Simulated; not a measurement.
Rows from a G0W0 calculation on SnS (rocksalt (001) film, 3 layers) (G0W0 on PBEsol, plane waves, PAW; PAW set soft_1; 4×4×1 mesh, 461 empty bands, screening to 50 eV, PAW set soft_1 files), in eV. Spin-orbit coupling is left out.

| row | k | band | start | Σx | Σc at the solution | Vxc |
| --- | --- | --- | --- | --- | --- | --- |
| A | (0.000, -0.500, 0.000) | v2 | -4.299 | -15.468 | 0.863 | -14.800 |
| B | (0.000, -0.500, 0.000) | c1 | -3.813 | -8.087 | -3.303 | -11.616 |
| C | (0.000, -0.500, 0.000) | v1 | -4.096 | -14.805 | 0.478 | -14.579 |
| D | (0.000, -0.500, 0.000) | c2 | -3.669 | -9.104 | -3.188 | -12.559 |

Question: Work out each quasiparticle level and how far it moved.

The quasiparticle equation reads E = start + Σx + Σc(E) − Vxc.

| row | E (eV) | shift (eV) |
| --- | --- | --- |
| A | -4.104 | +0.195 |
| B | -3.587 | +0.226 |
| C | -3.844 | +0.252 |
| D | -3.402 | +0.267 |

The gap over the computed points goes from 0.28 eV to 0.26 eV.

Limits: not at the basis limit; coarse mesh for a sheet; no spin-orbit coupling.

Cost of the run (G0W0, PBEsol, SnS, 6 atoms, k-mesh 4×4×1, cutoff 420 eV, 461 empty bands, screening cutoff 50 eV, contour deformation): 79 s of wall time on 8 threads of Arm Neoverse V1, shared host.

[Runs of the session that timed out or met a known fault of the program may be left out.]

[Cells called generated may have been cut or substituted from an entry of the Crystallography Open Database or the Materials Project.]

[Hosts, paths, dates, database ids (printed as entryN), source tags and the programs' standing remarks are cut or masked in the printed files.]
